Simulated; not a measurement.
# Lattice dynamics of MgO(001) slab, 2 layers

Aim: the vibrations of MgO(001) slab, 2 layers, their spectra, and whether the structure is stable.

Method: DFT PBEsol, scalar-relativistic, plane waves, PAW; PAW set soft_1.

## Step 1: The structure

The cell holds 4 atoms: 2 Mg and 2 O. Its edges and angles: a = 2.977 Å, b = 2.977 Å, c = 15.105 Å, α = 90.0°, β = 90.0°, γ = 90.0°. Vacuum lies along c.

## Step 2: Bringing the structure to rest

The cell and atoms are relaxed, since residual forces and stress would shift the frequencies.

The program solves this slab on a cell height of its own, 28.0 Å, in place of the one typed.

File input.yaml:

```yaml
crystal:
  lattice:
    - [2.105, 2.105, 0.0]
    - [-2.105, 2.105, 0.0]
    - [0.0, 0.0, 15.105]
  atoms:
    - { symbol: Mg, position: [0.0, 0.0, 0.430321] }
    - { symbol: Mg, position: [0.5, 0.5, 0.569679] }
    - { symbol: O, position: [0.5, 0.5, 0.430321] }
    - { symbol: O, position: [0.0, 0.0, 0.569679] }
  periodic: [true, true, false]
kpoints:
  mp_grid: { grid: [6, 6, 1] }
hamiltonian:
  xc: pbesol
  pseudopotentials: { kind: paw, paw: { folder: soft_1 }, xc_functional: pbe }
scf:
  occupations: { method: gaussian, width: 0.02 }
output:
  forces: true
  stress: true
  eigenvalues: true
  write_density: true
  write_potential: true
  elf: true
  volumetric_format: npy
relax:
  adjacent_minimum: "off"
  f_tol: 0.005
  max_steps: 80
  cell: { stress_2d_tol: 0.02 }
```

The run is started by

```
$ dft run input.yaml --threads 8 --pin off --max-ram 16384MiB --backend cpu --events-out ev --progress --plain --runs-dir out
```

Numbers of over 12 decimals in the logs are rounded to 6 here.

Output:

```text
Warning: crystal.periodic: the lattice vector that does not repeat stood 0.000° off the slab's normal, 15.105 Å along it as the deck builds it. The run solves the slab on a vector along the normal, 28.010 Å long, with every atom where it was (on the deck's vector they left 13.00 Å outside them, and the widest stretch free of ions among them is 2.11 Å). A fractional position that the run reports is one of the run's ce [...]
crystal.periodic: the lattice vector that does not repeat stood 0.000° off the slab's normal, 15.105 Å along it as the deck builds it. The run solves the slab on a vector along the normal, 28.010 Å long, with every atom where it was (on the deck's vector they left 13.00 Å outside them, and the widest stretch free of ions among them is 2.11 Å). A fractional position that the run reports is one of the run's cell, which [...]
Engine: dft, aarch64-unknown-linux-gnu
Pseudopotentials: kind: paw
Pseudopotential: Mg, paw, valence charge 10, recommended cutoff 420 eV (normal), soft_1/Mg.paw
Pseudopotential: O, paw, valence charge 6, recommended cutoff 420 eV (normal), soft_1/O.paw
Functional definition: PBEsol
  exchange = pbesol_x
  correlation = pbesol_c
Crystal: 4 atoms, lattice volume = 248.226 Å³
Basis set: ecut = 420 eV, 4697 PW (Γ), exchange–correlation on 40×40×384 points (8 copies of the dense FFT grid, shifted against one another)
Bands: 20, of which v1, the nominal top of the filled ones, is band 16 counted from 1 (15 counted from 0)
Symmetry: 16 space group operations
Space group: P4/nmm (ITA 129), of the structure as read, at distance tolerance 6.3e-5 Å
k-points: 10 of 36
Non-local potential: Mg, projectors of the file, l = 0: 3, l = 1: 2, l = 2: 1
Non-local potential: O, projectors of the file, l = 0: 2, l = 1: 2, l = 2: 1
PAW form: soft (Blöchl's): semilocal exchange-correlation on the pseudo side does not see the compensation charge
PAW frozen core: Mg, regenerated for the run's functional, and the local potential with it (the file was generated under x = pbe(κ = 0.804, μ = 0.219515), c = pbe(β = 0.066725))
PAW frozen core: O, regenerated for the run's functional, and the local potential with it (the file was generated under x = pbe(κ = 0.804, μ = 0.219515), c = pbe(β = 0.066725))
PAW one-centre angular grid: Mg, 110 points (default); XC on 64 Gauss nodes
PAW one-centre angular grid: O, 110 points (default); XC on 64 Gauss nodes
Initial density: superposition of atomic densities (neutral atoms: chi_scale 0, normalization atom)
Initial wavefunctions: pseudopotential atomic-orbital guess
Functional: x = pbesol(κ = 0.804, μ = 0.123457), c = pbesol(β = 0.046)
SCF iter   1: F=—  HF=-4954.930386 eV  |F-HF|=—  |Δ(HF+E_count)|=         —  Δρ=6.63e-2  dr2=1.39e1  ethr=3.10e-3  ⟨swp⟩=14.3  Hψ=1597  notcnv=0
preconditioner: auto → none  [insulator: Δε(μ)=6.805 eV  Ē_g=15.801 eV  σ=0.020 eV  W_gap=1.00  n_scr=16 (ndim 8)  ℏωp=9.4 eV  f_vac=0.758  D(μ)=0.00/eV (n_scr^D=0)  ε∞_Penn≈1.4]
SCF iter   2: F=—  HF=-4951.738562 eV  |F-HF|=—  |Δ(HF+E_count)|=    3.19e0  Δρ=5.47e-2  dr2=4.51e0  ethr=3.10e-3  ⟨swp⟩=6.0  Hψ=680  notcnv=0
SCF iter   3: F=—  HF=-4950.671502 eV  |F-HF|=—  |Δ(HF+E_count)|=    1.07e0  Δρ=9.78e-3  dr2=2.70e-1  ethr=3.10e-3  ⟨swp⟩=3.0  Hψ=416  notcnv=0
SCF iter   4: F=—  HF=-4950.650028 eV  |F-HF|=—  |Δ(HF+E_count)|=   2.15e-2  Δρ=4.23e-3  dr2=1.42e-1  ethr=8.43e-4  ⟨swp⟩=5.7  Hψ=571  notcnv=0
SCF iter   5: F=—  HF=-4950.624066 eV  |F-HF|=—  |Δ(HF+E_count)|=   2.60e-2  Δρ=2.89e-3  dr2=5.46e-2  ethr=4.44e-4  ⟨swp⟩=2.6  Hψ=305  notcnv=0
SCF iter   6: F=—  HF=-4950.609420 eV  |F-HF|=—  |Δ(HF+E_count)|=   1.46e-2  Δρ=4.37e-4  dr2=1.27e-3  ethr=1.71e-4  ⟨swp⟩=4.1  Hψ=358  notcnv=0
SCF iter   7: F=—  HF=-4950.609163 eV  |F-HF|=—  |Δ(HF+E_count)|=   2.57e-4  Δρ=1.12e-4  dr2=1.05e-4  ethr=3.97e-6  ⟨swp⟩=3.4  Hψ=403  notcnv=0
SCF iter   8: F=—  HF=-4950.609136 eV  |F-HF|=—  |Δ(HF+E_count)|=   2.70e-5  Δρ=3.30e-5  dr2=6.72e-6  ethr=3.28e-7  ⟨swp⟩=2.1  Hψ=281  notcnv=0
SCF iter   9: F=—  HF=-4950.609104 eV  |F-HF|=—  |Δ(HF+E_count)|=   3.19e-5  Δρ=5.91e-6  dr2=1.62e-7  ethr=2.10e-8  ⟨swp⟩=2.5  Hψ=320  notcnv=0
SCF iter  10: F=-4950.609104 eV  HF=-4950.609104 eV  |F-HF|=1.57e-9  |Δ(HF+E_count)|=   3.06e-8  Δρ=1.08e-6  dr2=3.00e-9  ethr=3.13e-10  ⟨swp⟩=18.3  Hψ=2311  notcnv=0
SCF 1 converged in 10 iterations: F = -4950.609104 eV  dr2 = 3.00e-9
  greatest PAW one-centre occupation: 1.000 electrons in one spin orbital (limit 2), on the Mg atom at site 1 (counted from 0), in its partial waves of l = 0
relax step   1: F+E_penalty+E_count = -4950.60910432 eV  Δ(F+E_penalty+E_count) = +0.000e0 eV  max|allowed force component| = 4.504e-1 eV/Å  Δτ_max = 0.0000 Å  P = -6.462 N/m  Ω = 248.226 Å³  fix = [c, alpha, beta]  reactions: c +0.000 N/m  (10 SCF iters, dr2 threshold 1.00e-7 eV, accepted)
Crystal: 4 atoms, lattice volume = 242.128 Å³
Basis set: ecut = 420 eV, 4625 PW (Γ), exchange–correlation on 40×40×384 points (8 copies of the dense FFT grid, shifted against one another)
Initial density: handed on by an earlier stage of this run
Initial wavefunctions: those handed on with the density
iter 1 solved again at ethr=8.52e-5 eV; its pass at ethr=3.10e-3 eV (dr2=2.73e-2 eV) is discarded
SCF iter   1: F=—  HF=-4950.716535 eV  |F-HF|=—  |Δ(HF+E_count)|=         —  Δρ=2.56e-3  dr2=2.70e-2  ethr=8.52e-5  ⟨swp⟩=2.4  Hψ=1405  notcnv=0
preconditioner: auto → none  [insulator: Δε(μ)=3.558 eV  Ē_g=12.282 eV  σ=0.020 eV  W_gap=1.00  n_scr=16 (ndim 8)  ℏωp=9.5 eV  f_vac=0.793  D(μ)=0.00/eV (n_scr^D=0)  ε∞_Penn≈1.6]
SCF iter   2: F=—  HF=-4950.707789 eV  |F-HF|=—  |Δ(HF+E_count)|=   8.75e-3  Δρ=1.21e-3  dr2=2.12e-3  ethr=8.43e-5  ⟨swp⟩=3.4  Hψ=388  notcnv=0
SCF iter   3: F=—  HF=-4950.707362 eV  |F-HF|=—  |Δ(HF+E_count)|=   4.27e-4  Δρ=3.46e-4  dr2=2.42e-4  ethr=6.61e-6  ⟨swp⟩=2.8  Hψ=381  notcnv=0
SCF iter   4: F=—  HF=-4950.707309 eV  |F-HF|=—  |Δ(HF+E_count)|=   5.28e-5  Δρ=1.85e-4  dr2=4.22e-5  ethr=7.58e-7  ⟨swp⟩=2.6  Hψ=301  notcnv=0
SCF iter   5: F=—  HF=-4950.707323 eV  |F-HF|=—  |Δ(HF+E_count)|=   1.37e-5  Δρ=2.75e-5  dr2=8.78e-7  ethr=1.32e-7  ⟨swp⟩=2.7  Hψ=362  notcnv=0
SCF iter   6: F=-4950.707324 eV  HF=-4950.707324 eV  |F-HF|=6.19e-8  |Δ(HF+E_count)|=   1.42e-6  Δρ=7.09e-6  dr2=5.84e-8  ethr=1.25e-9  ⟨swp⟩=18.2  Hψ=2080  notcnv=0
SCF 2 converged in 6 iterations: F = -4950.707324 eV  dr2 = 5.84e-8
[...]
SCF iter   3: F=—  HF=-4950.761059 eV  |F-HF|=—  |Δ(HF+E_count)|=   2.82e-3  Δρ=5.58e-4  dr2=7.24e-4  ethr=3.39e-5  ⟨swp⟩=2.8  Hψ=351  notcnv=0
SCF iter   4: F=—  HF=-4950.760775 eV  |F-HF|=—  |Δ(HF+E_count)|=   2.84e-4  Δρ=1.28e-4  dr2=2.03e-5  ethr=2.26e-6  ⟨swp⟩=2.9  Hψ=355  notcnv=0
SCF iter   5: F=—  HF=-4950.760708 eV  |F-HF|=—  |Δ(HF+E_count)|=   6.70e-5  Δρ=1.57e-5  dr2=3.39e-7  ethr=1.25e-9  ⟨swp⟩=16.6  Hψ=2297  notcnv=0
SCF iter   6: F=-4950.760708 eV  HF=-4950.760708 eV  |F-HF|=2.66e-7  |Δ(HF+E_count)|=   1.47e-7  Δρ=1.11e-5  dr2=3.22e-7  ethr=1.06e-9  ⟨swp⟩=12.0  Hψ=1749  notcnv=0
SCF 3 converged in 6 iterations: F = -4950.760708 eV  dr2 = 3.22e-7
relax step   3: F+E_penalty+E_count = -4950.76070760 eV  Δ(F+E_penalty+E_count) = -5.338e-2 eV  max|allowed force component| = 1.476e-1 eV/Å  Δτ_max = 0.0135 Å  P = +0.197 N/m  Ω = 232.238 Å³  energy of the carried Pulay correction = +6.191e-3 eV  fix = [c, alpha, beta]  reactions: c +0.000 N/m  (6 SCF iters, dr2 threshold 4.00e-7 eV, accepted)
[...]
relax step   4: F+E_penalty+E_count = -4950.76350982 eV  Δ(F+E_penalty+E_count) = -2.802e-3 eV  max|allowed force component| = 2.268e-2 eV/Å  Δτ_max = 0.0172 Å  P = -0.008 N/m  Ω = 232.089 Å³  energy of the carried Pulay correction = +6.250e-3 eV  fix = [c, alpha, beta]  reactions: c +0.000 N/m  (6 SCF iters, dr2 threshold 4.00e-7 eV, accepted)
[...]
relax step   5: F+E_penalty+E_count = -4950.76355106 eV  Δ(F+E_penalty+E_count) = -4.124e-5 eV  max|allowed force component| = 1.763e-3 eV/Å  Δτ_max = 0.0023 Å  P = -0.001 N/m  Ω = 232.107 Å³  energy of the carried Pulay correction = +6.243e-3 eV  fix = [c, alpha, beta]  reactions: c +0.000 N/m  (5 SCF iters, dr2 threshold 3.21e-8 eV, accepted)
[...]
relax step   6: F+E_penalty+E_count = -4950.75951824 eV  Δ(F+E_penalty+E_count) = +4.033e-3 eV  max|allowed force component| = 1.842e-3 eV/Å  Δτ_max = 0.0000 Å  P = -0.119 N/m  Ω = 232.107 Å³  fix = [c, alpha, beta]  reactions: c +0.000 N/m  stress off target by 1.19e-1 N/m on what of the cell is left free  SCF on the basis re-selected at this cell (its energy is not comparable with the rows above)  (7 SCF iters)
[...]
relax step   7: F+E_penalty+E_count = -4950.75965261 eV  Δ(F+E_penalty+E_count) = -1.344e-4 eV  max|allowed force component| = 1.731e-4 eV/Å  Δτ_max = 0.0004 Å  P = +0.015 N/m  Ω = 231.841 Å³  energy of the carried Pulay correction = +1.033e-4 eV  fix = [c, alpha, beta]  reactions: c +0.000 N/m  (5 SCF iters, dr2 threshold 2.41e-8 eV, accepted)
iter 1 solved again at ethr=2.42e-7 eV; its pass at ethr=3.10e-3 eV (dr2=7.74e-5 eV) is discarded
SCF iter   1: F=—  HF=-4950.759654 eV  |F-HF|=—  |Δ(HF+E_count)|=         —  Δρ=2.71e-6  dr2=3.84e-9  ethr=2.42e-7  ⟨swp⟩=6.0  Hψ=2267  notcnv=0
eigensolver tolerance schedule: the retry pair's looser diagonalisation over-reported the residual by 20169.79 of it (diagonalisation noise at an unbounded share of the residual, at the tolerance the schedule requests for it); recorded, not acted on — ethr = c·dr2/N_el stays at c = 1.0e-1
preconditioner: auto → none  [insulator: Δε(μ)=3.612 eV  Ē_g=12.493 eV  σ=0.020 eV  W_gap=1.00  n_scr=16 (ndim 8)  ℏωp=9.8 eV  f_vac=0.791  D(μ)=0.00/eV (n_scr^D=0)  ε∞_Penn≈1.6]
SCF iter   2: F=—  HF=-4950.759591 eV  |F-HF|=—  |Δ(HF+E_count)|=   6.27e-5  Δρ=1.73e-6  dr2=2.73e-9  ethr=1.20e-11  ⟨swp⟩=5.7  Hψ=686  notcnv=0
SCF iter   3: F=—  HF=-4950.759591 eV  |F-HF|=—  |Δ(HF+E_count)|=  1.85e-10  Δρ=6.88e-7  dr2=3.73e-10  ethr=8.55e-12  ⟨swp⟩=2.2  Hψ=282  notcnv=0
SCF iter   4: F=—  HF=-4950.759591 eV  |F-HF|=—  |Δ(HF+E_count)|=  2.36e-10  Δρ=3.35e-7  dr2=4.75e-11  ethr=1.16e-12  ⟨swp⟩=3.0  Hψ=325  notcnv=0
SCF iter   5: F=—  HF=-4950.759591 eV  |F-HF|=—  |Δ(HF+E_count)|=  1.22e-10  Δρ=1.08e-7  dr2=1.58e-11  ethr=1.00e-12  ⟨swp⟩=1.8  Hψ=243  notcnv=0
SCF iter   6: F=-4950.759591 eV  HF=-4950.759591 eV  |F-HF|=8.73e-11  |Δ(HF+E_count)|=  3.64e-12  Δρ=3.76e-8  dr2=1.69e-12  ethr=1.00e-12  ⟨swp⟩=9.2  Hψ=1289  notcnv=0
SCF 8 converged in 6 iterations: F = -4950.759591 eV  dr2 = 1.69e-12
relax step   8: F+E_penalty+E_count = -4950.75959084 eV  Δ(F+E_penalty+E_count) = +6.177e-5 eV  max|allowed force component| = 1.926e-4 eV/Å  Δτ_max = 0.0000 Å  P = +0.013 N/m  Ω = 231.841 Å³  fix = [c, alpha, beta]  reactions: c +0.000 N/m  stress off target by 1.29e-2 N/m on what of the cell is left free  SCF on the basis re-selected at this cell (its energy is not comparable with the rows above)  (6 SCF iters)
basis re-selected at this cell: Δ(F+E_penalty+E_count) = +6.177e-5 eV, ΔP = -0.002 N/m vs the last step (what re-selecting the basis moved, of the pressure what is left beyond the Pulay correction that the steps carried, after the strain that the cell walked since its last selection, with what the two solves' SCF thresholds leave and, on support functions, any second-order correction that the steps lacked; it is no m [...]
WARN: The output density's exchange-correlation potential varies sharply where the density is thin. Do not read a vacuum level from v_tot or v_xc, or from such a field of the output density. On a cell that repeats whose density bears no net charge and no dipole along the vacuum's axis use v_es (v_loc + v_h of the components); under efield.dipole_correction with no amplitude use v_es + v_field, which holds any externa [...]
SCF converged after 6 iterations
Free energy (F): -4950.759591 eV
Harris-Foulkes:  -4950.759591 eV  (|F-HF|=8.73e-11)
Internal energy: -4950.759591 eV  (E = F + TS)
E sigma→0 (E₀):  -4950.759591 eV
Fermi energy:    -3.470620 eV
--- Per-component energies (eV) ---
  E_band       = -1003.970264
  E_kinetic    = 483.733623
  E_local      = -67251.589223  (includes V_loc(G=0)·N_el)
  E_nonlocal   = 495.454873
  E_hartree    = 32845.773052
  E_xc         = -197.691886
  E_vxc        = -254.534771  (∫ρ·V_xc dr)
  E_paw        = -892.362325  (= ΣΔE_a)
  E_vpaw       = -168.582208  (= ΣTr[D̂ρ^β])
  E_aug_tail   = 0.001404  (compensation charges beyond the density's cutoff)
  E_ewald      = 29565.732590
  E_core_change = 0.188300  (= ΣΔE_core)
  E_smearing   = -0.000000  (= −TS)
  E_closure    = 0.000000  (closes the sum)
  Σ components = -4950.759591   (vs F -4950.759591, Δ=0.00e0)
--- Forces (eV/Å), atoms counted from 1 ---
  atom   1  Mg     0.00000000     0.00000000    -0.00019264
  atom   2  Mg     0.00000000     0.00000000     0.00019264
  atom   3  O     -0.00000000     0.00000000    -0.00005862
  atom   4  O     -0.00000000     0.00000000     0.00005862
  max |Σ_I F_I| component: 6.78e-21 eV/Å
--- 2D stress c σ (N/m, compression-positive) ---
        0.012947      -0.000000       0.000000
       -0.000000       0.012947       0.000000
        0.000000       0.000000       0.000000
  P = ½ c Tr σ = 0.0129 N/m
--- Band table (eV; the first three rows and the last of 10) ---
  k-point 0: bands = [... 12 lower, -5.8561, -5.8561, -5.2765, -5.2765, -1.6649 (-1.6649°), -0.7945 (-0.7951°), 0.2431, 0.4490]
  k-point 1: bands = [... 12 lower, -6.2645, -5.8103, -5.7889, -5.3059, -0.9292 (-0.9293°), -0.4335 (-0.4338°), 0.7927, 0.9219]
  k-point 2: bands = [... 12 lower, -6.8653, -5.7670, -5.6889, -5.3948, 0.5576 (0.5576°), 0.6329 (0.6329°), 2.3303, 2.3363]
  k-point 9: bands = [... 12 lower, -7.3497, -7.3497, -5.8667, -5.8667, 4.0677, 4.0677, 4.7374, 4.7374]
  ° read free of the cell's end (the report's vacuum.weakly_bound_levels)
--- Relaxed structure (6 steps of the walk, 6 accepted, 2 SCFs on fresh bases) ---
  F+E_penalty+E_count = -4950.75959084 eV   max|allowed force component| = 1.926e-4 eV/Å   (the final SCF, on the basis selected at the relaxed cell)
  cell:  # Å, volume = 231.8410 Å³
    - [2.034340, 2.034340, 0.0]
    - [-2.034340, 2.034340, 0.0]
    - [0.0, 0.0, 28.01000518]
  atoms:
    - { symbol: Mg, position: [0, 0, 0.232068] }
    - { symbol: Mg, position: [0.500000, 0.500000, 0.307204] }
    - { symbol: O, position: [0.500000, 0.500000, 0.230210] }
    - { symbol: O, position: [0, 0, 0.309061] }
```

Run time: 5 s. Hardware: 8 threads of Arm Neoverse V2, shared host; peak memory 0.56 GiB.

Step by step:

| step | energy less that of the first step (eV) | largest force component (eV/Å) | volume (Å³) |
| --- | --- | --- | --- |
| 1 | 0.0000 | 0.4504 | 248.23 |
| 2 | -0.0982 | 0.1522 | 242.13 |
| 3 | -0.1516 | 0.1476 | 232.24 |
| 4 | -0.1544 | 0.0227 | 232.09 |
| 5 | -0.1544 | 0.0018 | 232.11 |
| 6* | -0.1504 | 0.0018 | 232.11 |
| 7 | -0.1505 | 0.0002 | 231.84 |
| 8* | -0.1505 | 0.0002 | 231.84 |

Relaxation steps marked * repeat the geometry before them on a plane-wave basis chosen anew for their cell, so energy and pressure can jump there.

The run keeps the 16 symmetry operations that it works with, so distortions that break them were not tested.

| cell as run | before | after | change |
| --- | --- | --- | --- |
| a (Å) | 2.977 | 2.877 | -3.4 % |
| b (Å) | 2.977 | 2.877 | -3.4 % |

The atoms that moved most (Å, along periodic axes as changes of fractional coordinates times the final cell, across vacuum about the mean position):

| atom | dx | dy | dz | length |
| --- | --- | --- | --- | --- |
| O3 | 0.000 | 0.000 | -0.052 | 0.052 |
| O4 | 0.000 | 0.000 | 0.052 | 0.052 |

The relaxed structure:

```cif
data_structure
_symmetry_space_group_name_H-M 'P 1'
_symmetry_Int_Tables_number 1
_cell_length_a 2.8770
_cell_length_b 2.8770
_cell_length_c 28.0100
_cell_angle_alpha 90.000
_cell_angle_beta 90.000
_cell_angle_gamma 90.000
_cell_volume 231.84
loop_
_atom_site_label
_atom_site_type_symbol
_atom_site_fract_x
_atom_site_fract_y
_atom_site_fract_z
_atom_site_occupancy
Mg1 Mg 0.00000 0.00000 0.23207 1
Mg2 Mg 0.50000 0.50000 0.30720 1
O3 O 0.50000 0.50000 0.23021 1
O4 O 0.00000 0.00000 0.30906 1
```

A gap read on the k-mesh alone can miss the band edges.

Numbers from this step:

```yaml
gap_on_the_k_mesh: 3.612 eV
direct_gap_on_mesh: 3.612 eV
area_per_atom: 2.069 Å²
```

ELF in the ac plane at fractional y = 0.000, with atoms of Mg and O within 0.2 Å of it. It is the smooth field of the valence electrons, not physical close to the nuclei.

Ten even steps from '_' (0.00) to '@' (0.81), each cell a mean:
```
______________________________
______________________________
______________________________
______________________________
______________________________
______________________________
______________________________
______________________________
______________________________
______________________________
______________________________
______________________________
______________________________
______________________________
______________________________
******++==--..____..--==++****
**##@@@@@@##--....--##@@@@@@##
++====--::....____....::--====
::----::______....______::----
______________________________
______________________________
______________________________
______________________________
______________________________
```
Columns run along a (2.9 Å), rows up along c (28.0 Å). Atoms in or near the plane, at fractional coordinates: Mg at (0.00, 0.23), O at (0.00, 0.31).

Valence density in the ac plane at fractional y = 0.000, with atoms of Mg and O within 0.2 Å of it. It is the smooth field of the valence electrons, not physical close to the nuclei.

Ten steps, logarithmic in the rise over the least value, from '_' (0 e/Å³) to '@' (16 e/Å³), each cell a mean:
```
______________________________
______________________________
______________________________
______________________________
______________________________
______________________________
______________________________
______________________________
______________________________
______________________________
______________________________
______________________________
______________________________
______________________________
______________________________
::::::....____________....::::
####**++--::........::--++**##
++==--::......____......::--==
@@@@##==................==##@@
______________________________
______________________________
______________________________
______________________________
______________________________
```
Columns run along a (2.9 Å), rows up along c (28.0 Å). Atoms in or near the plane, at fractional coordinates: Mg at (0.00, 0.23), O at (0.00, 0.31).

[end of part 1 of 3]

[Logs are printed without paths, hosts, clocks, repeated set-up lines and the standing remarks that a program may print on its own settings, such as how far it seeks lower states.]

[Hosts, paths, dates, database ids (printed as entryN), source tags and the programs' standing remarks are cut or masked in the printed files.]
